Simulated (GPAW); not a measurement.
Computed results, one entry a study.

```
The basis that the transmission of a Ag chain with a Pd atom bridging one bond n
1.0
     9.00000    0.00000    0.00000
     0.00000    9.00000    0.00000
     0.00000    0.00000   32.12000
Ag Pd
12 1
Direct
  0.50000 0.50000 0.04141
  0.50000 0.50000 0.12422
  0.50000 0.50000 0.20704
  0.50000 0.50000 0.28985
  0.50000 0.50000 0.37267
  0.50000 0.50000 0.45548
  0.50000 0.50000 0.54452
  0.50000 0.50000 0.62733
  0.50000 0.50000 0.71015
  0.50000 0.50000 0.79296
  0.50000 0.50000 0.87578
  0.50000 0.50000 0.95859
  0.73535 0.50000 0.50000
# method: GPAW LCAO, PAW setups; Landauer transmission from Green's functions with principal layers (ASE), zero bias (and 1 further level or step)
# program: GPAW 26.7.0
# settings of one run: DZP basis, PBE, grid spacing 0.2 Å, smearing width 0.1 eV, energies (-2, 2, 0.05) eV, broadening 0.0001 eV, 1×1×3 SCF mesh, 11 k-points along the leads, period 10.64 Å, temperature 500 K, bias (0.1, 0.2, 0.5, 1, 1.5, 2) V
# cost: 6 runs, 6.4 min in all on 1 thread of Arm Neoverse V2, shared host (the runs of this entry)
# notes: The geometry was built from estimated bond lengths and not relaxed, so the numbers describe this model structure. The run had no spin polarisation, so a magnetic state, which chains and small molecules with open shells often have, wasn’t tested. The currents use the zero-bias T(E) throughout, which holds only while the bias is small against the distance to the nearest feature.
# conductance: 0.872 G₀
# transmission at the Fermi level, mean of the spins: 0.876
# thermopower: -3.80 μV/K
# open channels of the lead there: 1
```

[Logs are printed without paths, hosts, clocks, repeated set-up lines and the standing remarks that a program may print on its own settings, such as how far it seeks lower states.]

[Hosts, paths, dates, database ids (printed as entryN), source tags and the programs' standing remarks are cut or masked in the printed files.]
